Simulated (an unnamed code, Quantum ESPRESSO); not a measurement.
# Cl on hollow sites of W(110): the work function of the upper face at a withheld member of a series

Method. Quantum ESPRESSO 7.5, PBE, GBRV ultrasoft. Slabs of 3 layers, covered on the upper face; adsorbates and the top layer relax in a periodic cell, the rest is held (the clean slab relaxes both outer layers); a run under open boundaries (ESM, bc1) gives both vacuum levels. Cells of one to 9 surface sites carry the coverages, on meshes of like density; cold smearing of 0.02 Ry. The slabs take the lattice constants of the bulk relaxed by the same program. The series steps the coverage.

```tsv
coverage	work function of the upper face (eV)
0 ML	4.838
0.1111 ML	4.610
0.1667 ML	4.518
0.25 ML	4.439
0.3333 ML	4.311
0.5 ML	4.330
0.6667 ML	3.999
0.75 ML	4.351
```

To predict: What is the work function of the upper face at 1 ML?

By hand: The rows at 0.6667 ML and 0.75 ML give a slope of (4.351 − (3.999))/(0.75 − (0.6667)) = 4.226, so a straight line gives 5.407 eV. A parabola through these and the row at 0.5 ML gives 7.478 eV.

What the calculation gave: 4.097 eV. The line misses by +1.310 and the parabola by +3.381 eV. The line does better here.

Caveats: Thin slabs, one site and one ordered pattern a coverage; no reconstruction or subsurface sites; meshes differ a little between cells.

Measured cost of this study's runs, whether or not they are used above (Quantum ESPRESSO's pw.x, PBE, 3 to 28 atoms, k-mesh 3×3×1 to 9×9×1, cutoff 40 Ry), all on 8 MPI ranks of Arm Neoverse V2, shared host:

| run | runs | wall time |
| --- | --- | --- |
| relaxation of atoms | 9 | 49 s to 63 min each |
| SCF | 9 | 20 s to 14 min each |

[Logs are printed without paths, hosts, clocks, repeated set-up lines and the standing remarks that a program may print on its own settings, such as how far it seeks lower states.]
